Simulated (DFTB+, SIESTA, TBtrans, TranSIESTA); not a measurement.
# hydroquinonedithiolate between two Au chains (relaxed at zero bias, lead layers held): electron transport

A study of how the conductance of hydroquinonedithiolate between two Au chains (relaxed at zero bias, lead layers held) changes with the level of theory. The current runs along the third cell vector; the first and last atoms are layers of the leads.

Calculated with SIESTA 5.4.2, TranSIESTA 5.4.2, TBtrans 5.4.2, DFTB+ 25.1 and DFTB+ 25.1, with a numpy script; PBE, numerical atomic orbitals (DZP), PseudoDojo norm-conserving files converted to PSML; other levels are named step by step, in the first sound run; inputs show where later runs differ.

## (1) Set-up

The cell holds 24 atoms: 10 Au, 2 S, 4 H, 6 C and 2 O. Its edges and angles: a = 12.252 Å, b = 9.000 Å, c = 33.349 Å, α = 90.0°, β = 90.0°, γ = 90.0°. Regions: left electrode layer, 3 atoms (3 Au); scattering region, 18 atoms (4 Au, 2 S, 4 H, 6 C and 2 O); right electrode layer, 3 atoms (3 Au). Vacuum lies along a and b. The structure's axis is c.

## (2) Relaxation with the leads held

Contact distances set the coupling to the leads, so they are relaxed before any transport step; the lead layers are held so that they stay copies of the electrode cell.

Input file RELAX.fdf:

```
SystemLabel RELAX
NumberOfAtoms 24
NumberOfSpecies 5
%block ChemicalSpeciesLabel
  1 79 Au
  2 16 S
  3 1 H
  4 6 C
  5 8 O
%endblock ChemicalSpeciesLabel
LatticeConstant 1.0 Ang
%block LatticeVectors
  12.251676 0.000000 0.000000
  0.000000 9.000000 0.000000
  0.000000 0.000000 33.348543
%endblock LatticeVectors
AtomicCoordinatesFormat Ang
%block AtomicCoordinatesAndAtomicSpecies
  6.125838 4.500000 1.300000 1
  6.125838 4.500000 3.900000 1
  6.125838 4.500000 6.500000 1
  6.125838 4.500000 9.100000 1
  6.125838 4.500000 11.700000 1
  5.016786 5.109224 13.680240 2
  7.737611 5.117295 14.779562 3
  3.250000 5.132532 15.302430 3
  5.644702 5.102498 15.349850 4
  7.018689 5.108454 15.593797 4
  3.406583 5.114779 16.266300 5
  4.764948 5.108534 16.441006 4
  7.486698 5.108531 16.907540 4
  8.845062 5.114773 17.082245 5
  5.232957 5.108485 17.754748 4
  6.606944 5.102526 17.998696 4
  9.001646 5.132550 18.046114 3
  4.514036 5.117349 18.568984 3
  7.234859 5.109285 19.668305 2
  6.125838 4.500000 21.648543 1
  6.125838 4.500000 24.248543 1
  6.125838 4.500000 26.848543 1
  6.125838 4.500000 29.448543 1
  6.125838 4.500000 32.048543 1
%endblock AtomicCoordinatesAndAtomicSpecies
XC.Functional GGA
XC.Authors PBE
PAO.BasisSize DZP
PAO.EnergyShift 0.01 Ry
PAO.SplitNorm 0.15
Mesh.Cutoff 300 Ry
ElectronicTemperature 800 K
Spin non-polarized
MaxSCFIterations 100
SCF.MustConverge false
SCF.DM.Tolerance 0.0002
SCF.H.Tolerance 0.002 eV
SCF.Mixer.Method Pulay
SCF.Mixer.Weight 0.1
SCF.Mixer.History 10
WriteMullikenPop 1
%block kgrid.MonkhorstPack
  1 0 0 0.0
  0 1 0 0.0
  0 0 3 0.0
%endblock kgrid.MonkhorstPack
MD.TypeOfRun Broyden
MD.Steps 40
MD.MaxForceTol 0.05 eV/Ang
MD.MaxDispl 0.15 Ang
Geometry.Must.Converge false
WriteForces true
WriteMDXmol true
%block Geometry.Constraints
  atom [1 -- 3]
  atom [22 -- 24]
%endblock Geometry.Constraints
```

Run with:

```console
$ OMP_NUM_THREADS=1 mpirun -n 2 siesta RELAX.fdf > relax.out
```

Output:

```text
[set-up: chosen lines alone; mixer, timer, moment and ruler lines and repeats of a warning are left out throughout]
                           *  WELCOME TO SIESTA  *
reinit: Reading from file RELAX.fdf
reinit: System Label: RELAX
Semicore shell(s) with  8 electrons included in the valence for Au
%block PAO.Basis                 # Define Basis set
# WARNING: This information might be incomplete!
Au                    5                    # Species label, number of l-shells
 n=5   0   1                         # n, l, Nzeta
   2.437
   1.000
 n=6   0   2                         # n, l, Nzeta
   6.130      4.444
   1.000      1.000
 n=5   1   1                         # n, l, Nzeta
   2.867
   1.000
 n=6   1   1                         # n, l, Nzeta
   6.130
   1.000
 n=5   2   2                         # n, l, Nzeta
   4.668      3.122
   1.000      1.000
S                     2                    # Species label, number of l-shells
 n=3   0   2                         # n, l, Nzeta
   4.449      3.085
   1.000      1.000
 n=3   1   2 P   1                   # n, l, Nzeta, Polarization, NzetaPol
   5.501      3.851
   1.000      1.000
H                     1                    # Species label, number of l-shells
 n=1   0   2 P   1                   # n, l, Nzeta, Polarization, NzetaPol
   5.233      3.529
   1.000      1.000
C                     2                    # Species label, number of l-shells
 n=2   0   2                         # n, l, Nzeta
   4.484      3.048
   1.000      1.000
 n=2   1   2 P   1                   # n, l, Nzeta, Polarization, NzetaPol
   5.436      3.692
   1.000      1.000
O                     2                    # Species label, number of l-shells
 n=2   0   2                         # n, l, Nzeta
   3.532      2.299
   1.000      1.000
 n=2   1   2 P   1                   # n, l, Nzeta, Polarization, NzetaPol
   4.300      2.782
   1.000      1.000
%endblock PAO.Basis
siesta: System type = chain
initatomlists: Number of atoms, orbitals, and projectors:     24   340   380
redata: Spin configuration                          = none
redata: Mesh Cutoff                                 =   300.0000 Ry
redata: Max. number of SCF Iter                     =      100
Total number of electrons:   242.000000
siesta: k-grid: Number of k-points = 2
  [ 1 -- 3 ]
  [ 22 -- 24 ]
                        Begin Broyden opt. move =      0
Attempting to read DM from file... Failed...
InitMesh: MESH = 128 x 96 x 360 = 4423680
InitMesh: Mesh cutoff (required, used) =   300.000   301.669 Ry
[...]
iscf     Eharris(eV)        E_KS(eV)     FreeEng(eV)     dDmax    Ef(eV) dHmax(eV)
   scf:    1   -42118.186813   -42594.830902   -42595.061821  2.844699 -1.635388 43.604932
   scf:    2   -42525.742307   -42735.749305   -42735.943432  0.820013 -2.832364 39.321569
   scf:    3   -42806.018384   -42813.783557   -42814.045740  0.485886 -3.558008 14.783719
   scf:    4   -42812.665701   -42819.002835   -42819.285762  0.322158 -4.129506 10.064542
   scf:    5   -42824.123751   -42827.104524   -42827.466152  0.618144 -4.550267  8.081964
   scf:    6   -42829.661355   -42830.395056   -42830.569777  0.459833 -5.045247  1.659097
   scf:    7   -42830.496233   -42830.447209   -42830.627719  0.005177 -5.045087  1.492735
   scf:    8   -42830.172658   -42830.591175   -42830.844136  0.082333 -5.032396  0.981352
   scf:    9   -42830.658336   -42830.690032   -42830.915911  0.032031 -5.038223  0.396753
   scf:   10   -42830.090803   -42830.509432   -42830.773800  0.043579 -5.030139  1.346001
   scf:   11   -42830.671780   -42830.597602   -42830.854805  0.011465 -5.027818  0.947013
   scf:   12   -42829.992046   -42830.546523   -42830.746573  0.062936 -5.027297  1.394088
[... 166 or more further cycles, with the geometry moves between them ...]
   scf:    6   -42831.323616   -42831.323681   -42831.536498  0.000255 -4.943226  0.004612
   scf:    7   -42831.323830   -42831.323756   -42831.536503  0.000193 -4.943292  0.000940
SCF Convergence by DM+H criterion
max |DM_out - DM_in|         :     0.0001929681
max |H_out - H_in|      (eV) :     0.0009402128
SCF cycle converged after 7 iterations
[...]
siesta: E_KS(eV) =           -42831.3238
[...]
Max    0.055416    constrained
[...]
Begin Broyden opt. move =     38
[...]
InitMesh: MESH = 128 x 96 x 360 = 4423680
InitMesh: Mesh cutoff (required, used) =   300.000   301.669 Ry
[...]
iscf     Eharris(eV)        E_KS(eV)     FreeEng(eV)     dDmax    Ef(eV) dHmax(eV)
   scf:    1   -42831.258380   -42831.308917   -42831.529056  0.007809 -4.943372  0.278879
   scf:    2   -42824.525396   -42829.151827   -42829.231583  0.119861 -4.954006  5.103068
   scf:    3   -42831.496153   -42831.324989   -42831.531528  0.113431 -4.943474  0.244059
   scf:    4   -42831.299508   -42831.318643   -42831.534915  0.008937 -4.943140  0.145076
   scf:    5   -42831.327839   -42831.325587   -42831.536020  0.005532 -4.943278  0.091976
   scf:    6   -42831.322092   -42831.324153   -42831.536741  0.001954 -4.943154  0.005565
   scf:    7   -42831.323351   -42831.323762   -42831.536734  0.000366 -4.943131  0.010434
   scf:    8   -42831.324744   -42831.324272   -42831.536734  0.000474 -4.943130  0.010903
   scf:    9   -42831.323458   -42831.323876   -42831.536742  0.000368 -4.943104  0.005438
   scf:   10   -42831.324111   -42831.323995   -42831.536744  0.000114 -4.943106  0.000452
SCF Convergence by DM+H criterion
max |DM_out - DM_in|         :     0.0001135125
max |H_out - H_in|      (eV) :     0.0004522153
SCF cycle converged after 10 iterations
[...]
siesta: E_KS(eV) =           -42831.3240
[...]
Max    0.048270    constrained
[...]
outcoor: Relaxed atomic coordinates (Ang):
[...]
siesta: Final energy (eV):
siesta:  Band Struct. =   -7151.392085
siesta:       Kinetic =   13177.395504
siesta:       Hartree =   35624.106407
siesta:         Edftu =       0.000000
siesta:       Eso     =       0.000000
siesta:    Ext. field =       0.000000
siesta:         Exch. =   -7405.031407
siesta:         Corr. =    -464.047606
siesta:     Bulk bias =       0.000000
siesta:   Exch.-corr. =   -7869.079013
siesta:  Ion-electron =  -85650.321582
siesta:       Ion-ion =    1886.574689
siesta:       Ekinion =       0.000000
siesta: D3 dispersion =       0.000000
siesta:         Total =  -42831.323995
siesta:         Fermi =      -4.943106
siesta: Atomic forces (eV/Ang):
siesta:      1   -0.010198    0.006513   -0.193403
siesta:      2    0.002941    0.009116    0.232110
siesta:      3    0.059960   -0.031959   -0.003652
siesta:      4   -0.048023    0.035112    0.003700
siesta:      5    0.007896    0.047282    0.009614
siesta:      6   -0.009469    0.013653    0.002201
siesta:      7    0.009665   -0.004414    0.017192
siesta:      8   -0.014905   -0.008375    0.038738
siesta:      9   -0.002296   -0.013951   -0.001569
siesta:     10   -0.012863   -0.017018    0.010193
siesta:     11   -0.006501   -0.014365    0.021104
siesta:     12    0.018861   -0.020629    0.009261
siesta:     13   -0.018776   -0.020560   -0.011897
siesta:     14    0.006524   -0.014471   -0.020798
siesta:     15    0.012014   -0.017078   -0.007238
siesta:     16    0.003015   -0.013899    0.001757
siesta:     17    0.015095   -0.008370   -0.038969
siesta:     18   -0.009254   -0.004444   -0.018241
siesta:     19    0.009032    0.013677   -0.002346
siesta:     20   -0.008142    0.047276   -0.009554
siesta:     21    0.048270    0.035192   -0.003249
siesta:     22   -0.060023   -0.032003    0.003566
siesta:     23   -0.002938    0.009112   -0.232118
siesta:     24    0.010210    0.006520    0.193399
siesta: ----------------------------------------
siesta:    Tot    0.000094    0.001915   -0.000197
[...]
WARNING: BASIS_ENTHALPY and BASIS_HARRIS_ENTHALPY files are deprecated. They will be removed in future releases.
[...]
Mulliken Atomic Populations:
Atom #   charge [q] valence [e]  Species
     1    -0.001574   19.001574  Au
     2    -0.026541   19.026541  Au
     3     0.032461   18.967539  Au
     4    -0.108734   19.108734  Au
     5     0.012248   18.987752  Au
     6     0.019924    5.980076  S
     7    -0.220726    1.220726  H
     8    -0.137816    1.137816  H
     9     0.088531    3.911469  C
    10     0.155750    3.844250  C
    11     0.170738    5.829262  O
    12     0.015736    3.984264  C
    13     0.015745    3.984255  C
    14     0.170729    5.829271  O
    15     0.155740    3.844260  C
    16     0.088532    3.911468  C
    17    -0.137828    1.137828  H
    18    -0.220717    1.220717  H
    19     0.019941    5.980059  S
    20     0.012246   18.987754  Au
    21    -0.108734   19.108734  Au
    22     0.032463   18.967537  Au
    23    -0.026544   19.026544  Au
    24    -0.001571   19.001571  Au
--------------------
 Total     0.000000
[...]
Job completed
Job completed
```

Run time: 13 min. Hardware: 2 MPI ranks of Intel Xeon 6975P-C (Granite Rapids), shared host; peak memory 1.1 GiB.

The steps of the relaxation (22 of 30):

```csv
step,energy less that of the first step (eV)
1,0.0000
2,-0.2060
5,-0.4151
6,-0.4424
9,-0.5084
10,-0.5220
11,-0.5428
14,-0.5664
15,-0.5771
16,-0.5810
19,-0.6049
20,-0.6043
23,-0.6151
24,-0.6159
25,-0.6176
28,-0.5949
29,-0.6017
30,-0.5970
33,-0.6100
34,-0.6143
37,-0.6212
38,-0.6230
```

The atoms that moved most (Å):

```csv
atom,dx,dy,dz,length
Au20,0.177,0.265,-0.021,0.319
Au5,-0.177,0.265,0.021,0.319
S19,0.113,-0.084,-0.075,0.160
S6,-0.113,-0.084,0.075,0.160
Au21,0.062,0.137,-0.039,0.155
Au4,-0.062,0.137,0.039,0.155
H17,-0.059,-0.044,0.108,0.130
H8,0.059,-0.044,-0.108,0.130
```

The relaxed structure:

```xyz
24
Lattice="12.2517 0.0000 0.0000 0.0000 9.0000 0.0000 0.0000 0.0000 33.3485" Properties=species:S:1:pos:R:3
Au    6.1258    4.5000    1.3000
Au    6.1258    4.5000    3.9000
Au    6.1258    4.5000    6.5000
Au    6.0639    4.6369    9.1387
Au    5.9486    4.7649   11.7208
S     4.9035    5.0254   13.7550
H     7.8083    5.0654   14.7537
H     3.3090    5.0888   15.1947
C     5.6796    5.0550   15.2950
C     7.0713    5.0678   15.5818
O     3.4116    5.1065   16.1902
C     4.7335    5.0804   16.4341
C     7.5182    5.0804   16.9146
O     8.8401    5.1065   17.1585
C     5.1804    5.0678   17.7668
C     6.5721    5.0550   18.0537
H     8.9427    5.0888   18.1540
H     4.4435    5.0654   18.5950
S     7.3483    5.0254   19.5936
Au    6.3032    4.7648   21.6277
Au    6.1879    4.6370   24.2098
Au    6.1258    4.5000   26.8485
Au    6.1258    4.5000   29.4485
Au    6.1258    4.5000   32.0485
```

This step gave:

```
free energy                            : -42831.5367 eV
Fermi energy                           : -4.943 eV
orbitals                               : 340
largest force component on a free atom : 0.04827 eV/Å
geometry steps                         : 39
```

The path lists 30 of the run's 39 geometries, picked evenly, with step numbers rebuilt afterwards that can be off by one. From the first geometry to the last the energy changes by -0.623 eV.

## (3) One principal layer of the lead

This step: PBE, numerical atomic orbitals (DZP), PseudoDojo norm-conserving files converted to PSML; periodic bulk run (SIESTA 5.4.2).

System of this step: principal layer of the lead. The cell holds 3 atoms: 3 Au. Its edges and angles: a = 12.252 Å, b = 9.000 Å, c = 7.800 Å, α = 90.0°, β = 90.0°, γ = 90.0°. Vacuum lies along a and b. The structure's axis is c.

The half-infinite leads enter through self-energies, which come from the Hamiltonian of one bulk principal layer. This run also gives the lead's Fermi level, to which the junction is matched.

Input file ELEC.fdf:

```
SystemLabel ELEC
NumberOfAtoms 3
NumberOfSpecies 5
%block ChemicalSpeciesLabel
  1 79 Au
  2 16 S
  3 1 H
  4 6 C
  5 8 O
%endblock ChemicalSpeciesLabel
LatticeConstant 1.0 Ang
%block LatticeVectors
  12.251676 0.000000 0.000000
  0.000000 9.000000 0.000000
  0.000000 0.000000 7.800000
%endblock LatticeVectors
AtomicCoordinatesFormat Ang
%block AtomicCoordinatesAndAtomicSpecies
  6.125838 4.500000 1.300000 1
  6.125838 4.500000 3.900000 1
  6.125838 4.500000 6.500000 1
%endblock AtomicCoordinatesAndAtomicSpecies
XC.Functional GGA
XC.Authors PBE
PAO.BasisSize DZP
PAO.EnergyShift 0.01 Ry
PAO.SplitNorm 0.15
Mesh.Cutoff 300 Ry
ElectronicTemperature 300 K
Spin non-polarized
MaxSCFIterations 200
SCF.MustConverge true
SCF.DM.Tolerance 0.0001
SCF.H.Tolerance 0.001 eV
SCF.Mixer.Method Pulay
SCF.Mixer.Weight 0.1
SCF.Mixer.History 10
WriteMullikenPop 1
%block kgrid.MonkhorstPack
  1 0 0 0.0
  0 1 0 0.0
  0 0 40 0.0
%endblock kgrid.MonkhorstPack
Diag.ParallelOverK true
TS.HS.Save true
TS.DE.Save true
```

Run with:

```console
$ OMP_NUM_THREADS=1 mpirun -n 2 siesta ELEC.fdf > dzp.lead.out
```

Output:

```text
[set-up: chosen lines alone; mixer, timer, moment and ruler lines and repeats of a warning are left out throughout]
                           *  WELCOME TO SIESTA  *
reinit: Reading from file ELEC.fdf
reinit: System Label: ELEC
Semicore shell(s) with  8 electrons included in the valence for Au
%block PAO.Basis                 # Define Basis set
# WARNING: This information might be incomplete!
Au                    5                    # Species label, number of l-shells
 n=5   0   1                         # n, l, Nzeta
   2.437
   1.000
 n=6   0   2                         # n, l, Nzeta
   6.130      4.444
   1.000      1.000
 n=5   1   1                         # n, l, Nzeta
   2.867
   1.000
 n=6   1   1                         # n, l, Nzeta
   6.130
   1.000
 n=5   2   2                         # n, l, Nzeta
   4.668      3.122
   1.000      1.000
S                     2                    # Species label, number of l-shells
 n=3   0   2                         # n, l, Nzeta
   4.449      3.085
   1.000      1.000
 n=3   1   2 P   1                   # n, l, Nzeta, Polarization, NzetaPol
   5.501      3.851
   1.000      1.000
H                     1                    # Species label, number of l-shells
 n=1   0   2 P   1                   # n, l, Nzeta, Polarization, NzetaPol
   5.233      3.529
   1.000      1.000
C                     2                    # Species label, number of l-shells
 n=2   0   2                         # n, l, Nzeta
   4.484      3.048
   1.000      1.000
 n=2   1   2 P   1                   # n, l, Nzeta, Polarization, NzetaPol
   5.436      3.692
   1.000      1.000
O                     2                    # Species label, number of l-shells
 n=2   0   2                         # n, l, Nzeta
   3.532      2.299
   1.000      1.000
 n=2   1   2 P   1                   # n, l, Nzeta, Polarization, NzetaPol
   4.300      2.782
   1.000      1.000
%endblock PAO.Basis
siesta: System type = chain
initatomlists: Number of atoms, orbitals, and projectors:      3    57    75
redata: Spin configuration                          = none
redata: Mesh Cutoff                                 =   300.0000 Ry
redata: Max. number of SCF Iter                     =      200
Total number of electrons:    57.000000
siesta: k-grid: Number of k-points = 21
Attempting to read DM from file... Failed...
InitMesh: MESH = 128 x 96 x 90 = 1105920
InitMesh: Mesh cutoff (required, used) =   300.000   301.669 Ry
[...]
iscf     Eharris(eV)        E_KS(eV)     FreeEng(eV)     dDmax    Ef(eV) dHmax(eV)
   scf:    1   -12036.651878   -12069.793437   -12069.800944  2.848831 -1.172448 18.797403
   scf:    2   -12085.591354   -12078.174177   -12078.185611  0.502007 -2.385594 13.314788
   scf:    3   -12088.147134   -12086.633930   -12086.642545  1.531427 -5.397109  0.910930
   scf:    4   -12086.680223   -12086.687326   -12086.703198  0.134729 -5.165372  0.359927
   scf:    5   -12086.693732   -12086.691770   -12086.707146  0.034814 -5.280910  0.046282
   scf:    6   -12086.691722   -12086.691746   -12086.707149  0.000460 -5.283990  0.051632
   scf:    7   -12086.691329   -12086.691623   -12086.707316  0.008826 -5.273234  0.012809
   scf:    8   -12086.691697   -12086.691661   -12086.707324  0.001155 -5.275551  0.004312
mix: Pulay -- inversion failed, > SVD [rank/size] 4 / 7
   scf:    9   -12086.691678   -12086.691670   -12086.707325  0.000218 -5.275926  0.002427
   scf:   10   -12086.691672   -12086.691671   -12086.707325  0.000036 -5.275989  0.002168
   scf:   11   -12086.691673   -12086.691672   -12086.707325  0.000038 -5.276053  0.001882
   scf:   12   -12086.691679   -12086.691676   -12086.707325  0.000120 -5.276218  0.000994
   scf:   13   -12086.691683   -12086.691679   -12086.707325  0.000131 -5.276481  0.000013
   scf:   14   -12086.691679   -12086.691679   -12086.707325  0.000001 -5.276479  0.000007
SCF Convergence by DM+H criterion
max |DM_out - DM_in|         :     0.0000008091
max |H_out - H_in|      (eV) :     0.0000069837
SCF cycle converged after 14 iterations
[...]
siesta: E_KS(eV) =           -12086.6917
[...]
Max    0.000000    constrained
[...]
siesta: Final energy (eV):
siesta:  Band Struct. =   -1938.706607
siesta:       Kinetic =    3495.392082
siesta:       Hartree =    9627.581052
siesta:         Edftu =       0.000000
siesta:       Eso     =       0.000000
siesta:    Ext. field =       0.000000
siesta:         Exch. =   -2005.524607
siesta:         Corr. =    -120.420172
siesta:     Bulk bias =       0.000000
siesta:   Exch.-corr. =   -2125.944780
siesta:  Ion-electron =  -23164.500057
siesta:       Ion-ion =      80.780024
siesta:       Ekinion =       0.000000
siesta: D3 dispersion =       0.000000
siesta:         Total =  -12086.691679
siesta:         Fermi =      -5.276479
[...]
WARNING: BASIS_ENTHALPY and BASIS_HARRIS_ENTHALPY files are deprecated. They will be removed in future releases.
[...]
Mulliken Atomic Populations:
Atom #   charge [q] valence [e]  Species
     1    -0.000000   19.000000  Au
     2    -0.000000   19.000000  Au
     3     0.000000   19.000000  Au
--------------------
 Total     0.000000
[...]
Job completed
Job completed
```

Wall time 14 s (2 MPI ranks); peak memory 0.55 GiB.

Numbers from this step:

| Quantity | Value |
| --- | --- |
| free energy | -12086.7073 eV |
| Fermi energy | -5.276 eV |
| orbitals | 57 |
| largest coupling past the next principal layer | 0 eV |

SIESTA lists orbital radii in bohr. The longest on the lead's atoms, 6.13 bohr, is 3.24 Å, so two such orbitals overlap up to 6.49 Å; the nearest atoms of layers two apart are 10.40 Å apart. The projectors of the pseudopotentials let the Hamiltonian reach a little farther than the overlap.

The open system couples each principal layer to its neighbours alone. The stored Hamiltonian has no element past the next layer.

(Continued in part 2 of 5.)

[Logs are printed without paths, hosts, clocks, repeated set-up lines and the standing remarks that a program may print on its own settings, such as how far it seeks lower states.]

[Hosts, paths, dates, database ids (printed as entryN), source tags and the programs' standing remarks are cut or masked in the printed files.]

[The hand estimate by Mott's formula is printed only where it lies within 25 % of the full integral.]
